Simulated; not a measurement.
# One crystal, many levels of theory: InTe (GaSe-type monolayer)

Which level of theory is worth its cost for the gap of InTe (GaSe-type monolayer)?

Method: density functionals, hybrids and G0W0, plane waves, PAW.

This is a report of a sequence of runs, with most program output left out.

In doubt: masses and optical values from hybrid runs of this build are listed as unsure (step 7), which bears on the screening that GW takes from such a start.

## Step 1: The structure

The cell holds 4 atoms: 2 In and 2 Te. Cell: a = 4.388 Å, b = 4.388 Å, c = 34.400 Å, α = 90.0°, β = 90.0°, γ = 120.0°. Vacuum lies along c.

The structure was relaxed with PBE. The runs that relaxed it are not among those shown. Spin-orbit coupling is left out unless a step names it. The Coulomb interaction is cut off across the vacuum.

## Step 2: PBE on the 6×6×1 mesh

Levels along a band path, at the cheap level, show where the edges lie and whether the meshes to come will hold them.

This step: DFT, PBE, plane waves, PAW; PAW set soft_1.

Contents of input.yaml:

```yaml
crystal:
  lattice:
    - [4.387624837, 0.0, 0.0]
    - [-2.1938124185, 3.7997945711, 0.0]
    - [0.0, 0.0, 34.4]
  atoms:
    - { symbol: In, position: [0.3333333333, 0.6666666667, 0.541019175] }
    - { symbol: In, position: [0.3333333333, 0.6666666667, 0.458980825] }
    - { symbol: Te, position: [0.6666666667, 0.3333333333, 0.5811509053] }
    - { symbol: Te, position: [0.6666666667, 0.3333333333, 0.4188490947] }
  periodic: [true, true, false]
kpoints:
  mp_grid: { grid: [6, 6, 1] }
  band_path:
    path:
      - [0, 0, 0]
      - [0.5, 0, 0]
      - [0.3333333333333, 0.3333333333333, 0]
      - [0, 0, 0]
    npoints: 10
hamiltonian:
  xc: pbe
  pseudopotentials: { kind: paw, paw: { folder: soft_1 } }
scf:
  occupations: { method: fermi_dirac, width: 0.02 }
  n_extra_bands: 5
output:
  eigenvalues: true
  forces: true
  stress: true
  write_density: true
  write_potential: true
  elf: true
  volumetric_format: npy
```

Command:

```
$ dft run input.yaml --threads 3 --pin off --max-ram 92160MiB --backend cuda --events-out ev --progress --plain --runs-dir out --devices 1 --max-vram 13GiB
```

The job ended after 13 s (1 × NVIDIA H100 80GB HBM3 (shared by 6 runs) with 3 threads of AMD EPYC 7R13 (Zen 3), shared host; peak memory 1.1 GiB; 7.7 s of CPU time).

This step gave:

- filled bands: 29
- gap: 1.325 eV
- valence top at: k = (0.067, 0.067, 0.000)
- conduction bottom at: Γ
- least direct gap: 1.379 eV
- cell height: 34.4 Å
- thickness between outer atoms: 5.583 Å
- ionisation potential (top face): 5.403 eV
- electron affinity (top face): 4.077 eV

The gap is indirect, with the least direct gap 0.05 eV higher.

## Step 3: PBE+SOC on the 6×6×1 mesh

The many-body steps leave out spin-orbit coupling, so its effect is taken from a two-component run, with twice the bands.

This step: DFT, PBE with spin-orbit coupling, plane waves, PAW; PAW set soft_1.

input.yaml, the sections that differ from step 2:

```yaml
hamiltonian:
  xc: pbe
  pseudopotentials: { kind: paw_fr, paw: { folder: soft_1 } }
scf:
  occupations: { method: fixed }
  n_extra_bands: 10
magnetization:
  noncollinear: true
  spin_orbit: true
output:
  eigenvalues: true
  forces: true
  stress: true
# crystal, kpoints: as in step 2
```

Elapsed: 15 s, on 1 × NVIDIA H100 80GB HBM3 (shared by 6 runs) with 3 threads; peak memory 1.9 GiB; 16 s of CPU time.

Numbers from this step:

```yaml
filled_bands: 58
gap: 1.222 eV
valence_top_at: k = (0.033, 0.033, 0.000)
conduction_bottom_at: Γ
least_direct_gap: 1.228 eV
cell_height: 34.4 Å
thickness_between_outer_atoms: 5.583 Å
ionisation_potential_top_face: 5.271 eV
electron_affinity_top_face: 4.050 eV
```

The gap stands −0.10 eV against PBE.

## Step 4: HSE06 on the 6×6×1 mesh

HSE06 mixes in a quarter of exact exchange at short range. Exchange couples all pairs of k points, which makes a full band path dear, so levels are read on the mesh and at chosen points.

This step: DFT, HSE06, plane waves, PAW; PAW set soft_1.

Contents of input.yaml:

```yaml
crystal:
  lattice:
    - [4.387624837, 0.0, 0.0]
    - [-2.1938124185, 3.7997945711, 0.0]
    - [0.0, 0.0, 34.4]
  atoms:
    - { symbol: In, position: [0.3333333333, 0.6666666667, 0.541019175] }
    - { symbol: In, position: [0.3333333333, 0.6666666667, 0.458980825] }
    - { symbol: Te, position: [0.6666666667, 0.3333333333, 0.5811509053] }
    - { symbol: Te, position: [0.6666666667, 0.3333333333, 0.4188490947] }
  periodic: [true, true, false]
kpoints:
  mp_grid: { grid: [6, 6, 1] }
  band_path:
    path:
      - [0.0, 0.0, 0.0]
      - [0.5, 0.0, 0.0]
      - [0.3333333333, 0.3333333333, 0.0]
      - [0.0666666667, 0.0666666667, 0.0]
    npoints: 1
hamiltonian:
  xc: hse06
  pseudopotentials: { kind: paw, paw: { folder: soft_1 } }
scf:
  occupations: { method: fixed }
  n_extra_bands: 5
  convergence: { dr2_threshold: 1.0e-10 }
output:
  eigenvalues: true
```

The job ended after 39 s (1 × NVIDIA H100 80GB HBM3 (shared by 6 runs) with 3 threads; peak memory 1.7 GiB; 50 s of CPU time).

Numbers from this step:

* gap: 1.992 eV
* valence top at: k = (0.067, 0.067, 0.000)
* conduction bottom at: Γ
* least direct gap: 2.031 eV
* ionisation potential (top face): 5.866 eV
* electron affinity (top face): 3.874 eV

The gap stands +0.67 eV against PBE.

## Step 5: PBE0 on the 6×6×1 mesh

PBE0 keeps its quarter of exact exchange at all distances, which suits crystals with ε∞ near 4 best.

This step: DFT, PBE0, plane waves, PAW; PAW set soft_1.

input.yaml, as its differences from that of step 4:

```diff
@@ -21,3 +21,3 @@
 hamiltonian:
-  xc: hse06
+  xc: pbe0
   pseudopotentials: { kind: paw, paw: { folder: soft_1 } }
@@ -26,4 +26,7 @@
   n_extra_bands: 5
-  convergence: { dr2_threshold: 1.0e-10 }
 output:
   eigenvalues: true
+  write_density: true
+  write_potential: true
+  elf: true
+  volumetric_format: npy
```

Run time: 35 s. Hardware: 1 × NVIDIA H100 80GB HBM3 (shared by 6 runs) with 3 threads; peak memory 1.8 GiB.

This step gave:

```yaml
gap: 2.620 eV
valence_top_at: k = (0.067, 0.067, 0.000)
conduction_bottom_at: Γ
least_direct_gap: 2.661 eV
ionisation_potential_top_face: 6.203 eV
electron_affinity_top_face: 3.583 eV
```

The gap stands +1.29 eV against PBE.

## Step 6: G0W0@PBE, 6×6×1 mesh, 1502 empty bands, screening to 110 eV, PAW set soft_1 files

G0W0 replaces the xc potential by the self-energy, built once from these orbitals. Only a window of levels is corrected, while the sums run over the empty bands that the input names. This step takes PAW set soft_1 files.

This step: G0W0 on PBE, plane waves, PAW; PAW set soft_1.

Contents of input.yaml:

```yaml
crystal:
  lattice:
    - [4.387624837, 0.0, 0.0]
    - [-2.1938124185, 3.7997945711, 0.0]
    - [0.0, 0.0, 34.4]
  atoms:
    - { symbol: In, position: [0.3333333333, 0.6666666667, 0.541019175] }
    - { symbol: In, position: [0.3333333333, 0.6666666667, 0.458980825] }
    - { symbol: Te, position: [0.6666666667, 0.3333333333, 0.5811509053] }
    - { symbol: Te, position: [0.6666666667, 0.3333333333, 0.4188490947] }
  periodic: [true, true, false]
kpoints:
  mp_grid: { grid: [6, 6, 1] }
hamiltonian:
  xc: pbe
  pseudopotentials: { kind: paw, paw: { folder: soft_1 } }
scf:
  occupations: { method: fixed }
  convergence: { dr2_threshold: 1.0e-10 }
gw:
  n_empty_bands: 1502
  ecut_chi: 110.0
  qp_bands: [v2, c2]
  qp_kpoints: band_edges
  screening: { model: contour_deformation }
```

Wall time 91 s (1 × NVIDIA H100 80GB HBM3 (shared by 6 runs) with 3 threads); peak memory 6.1 GiB; 2.1 min of CPU time.

This step gave:

```yaml
bands_summed: 1531
plane_waves_in_the_screening_matrix: 1523
g0w0_gap_on_the_mesh: 2.360 eV
k_of_the_valence_top: 0, 0.1667, 0
k_of_the_conduction_bottom: 0, 0, 0
starting_gap_on_the_mesh: 1.356 eV
least_direct_g0w0_gap_on_the_computed_points: 2.377 eV
```

The gap on the mesh goes from 1.36 eV to 2.36 eV, a correction of +1.00 eV. Between the two edge states, bare exchange in place of the xc potential would open the gap by 4.81 eV, and correlation takes back 3.81 eV. The start differs from the 1.33 eV found before because this mesh misses an edge.

## Step 7: G0W0@HSE06, 6×6×1 mesh, 698 empty bands, screening to 66 eV, PAW set soft_1 files

One-shot GW remembers its start. Another functional's orbitals and levels show by how much. Bands and cutoff are not those of the step before, so part of the change comes from them.

This step: G0W0 on HSE06, plane waves, PAW; PAW set soft_1.

input.yaml, as its differences from that of step 6:

```diff
@@ -14,3 +14,3 @@
 hamiltonian:
-  xc: pbe
+  xc: hse06
   pseudopotentials: { kind: paw, paw: { folder: soft_1 } }
@@ -18,6 +18,5 @@
   occupations: { method: fixed }
-  convergence: { dr2_threshold: 1.0e-10 }
 gw:
-  n_empty_bands: 1502
-  ecut_chi: 110.0
+  n_empty_bands: 698
+  ecut_chi: 66.0
   qp_bands: [v2, c2]
```

Wall time 2.2 min (1 × NVIDIA H100 80GB HBM3 (shared by 6 runs) with 3 threads); peak memory 3.5 GiB.

This step gave:

| Property | Result |
| --- | --- |
| bands summed | 727 |
| plane waves in the screening matrix | 651 |
| G0W0 gap on the mesh | 2.823 eV |
| k of the valence top | 0, 0.1667, 0 |
| k of the conduction bottom | 0, 0, 0 |
| starting gap on the mesh | 2.030 eV |
| least direct G0W0 gap on the computed points | 2.836 eV |

Against the run with 6×6×1 mesh, 1502 empty bands, screening to 110 eV, PAW set soft_1 files on PBE, the gap moves by +0.46 eV, while the start moved by +0.67 eV.

## Step 8: Gap and cost by level

Times are wall times on 1 × NVIDIA H100 80GB HBM3 (shared by 6 runs) with 3 threads of AMD EPYC 7R13 (Zen 3), shared host, good to a factor of about two. G0W0 rows are gaps on the mesh, lowered by the amount that the mesh misses the start's edges, a rough step that assumes the same correction there, and left as they are where G0W0 moved an edge. Each GW time includes its own self-consistent start, and the row with a band path holds that path's cost.

| level | mesh | empty bands, cutoff | gap (eV) | least direct gap (eV) | time |
| --- | --- | --- | --- | --- | --- |
| PBE | 6×6×1 | - | 1.33 | 1.38 | 13 s |
| PBE+SOC | 6×6×1 | - | 1.22 | 1.23 | 15 s |
| HSE06 | 6×6×1 | - | 1.99 | 2.03 | 39 s |
| PBE0 | 6×6×1 | - | 2.62 | 2.66 | 35 s |
| G0W0@PBE | 6×6×1 | 1502, 110 eV | 2.33 | - | 91 s |
| G0W0@HSE06 | 6×6×1 | 698, 66 eV | 2.78 | - | 2.2 min |

## Step 9: What came out

| Property | Result |
| --- | --- |
| PBE | 1.33 eV |
| PBE+SOC | 1.22 eV |
| HSE06 | 1.99 eV |
| PBE0 | 2.62 eV |
| G0W0@PBE | 2.33 eV (1531 bands) |
| G0W0@HSE06 | 2.78 eV (727 bands) |
| how G0W0 is read | gap on the mesh, lowered by the amount that the mesh misses the start's edges, a rough step that assumes the same correction there |
| known limits | not at the basis limit; coarse mesh for a sheet; no spin-orbit coupling |

What this shows: No functional comes within 0.25 eV of G0W0@PBE. Of the functionals, PBE0 lies nearest G0W0@PBE (+0.29 eV), at 0.39 times its time. The G0W0 values span 0.46 eV over their starting points, which themselves span 0.67 eV; the highest and lowest are at different counts of bands, so the spread is not like for like. PBE0 lies 0.63 eV above HSE06, from the long-range exchange that HSE06 screens away. Spin-orbit coupling changes the PBE gap by −0.10 eV; only rows marked SOC hold it. The G0W0 rows differ in bands and cutoff, so their differences hold a basis part of either sign. Bands and cutoff are finite, so the gap is not at the basis limit. The miss can reach some tenths of an eV and take either sign; the mesh is an error of its own. The mesh in the plane is coarse for a sheet; gap and any exciton binding can still move on denser ones.

[Paths, hosts, dates, memory and timing lines, banners, echoed tables and standing remarks are left out of the program output.]

[Logs are printed without paths, hosts, clocks, repeated set-up lines and the standing remarks that a program may print on its own settings, such as how far it seeks lower states.]

[Runs of the session that timed out or met a known fault of the program may be left out.]

[Cells called generated may have been cut or substituted from an entry of the Crystallography Open Database or the Materials Project.]

[Hosts, paths, dates, database ids (printed as entryN), source tags and the programs' standing remarks are cut or masked in the printed files.]
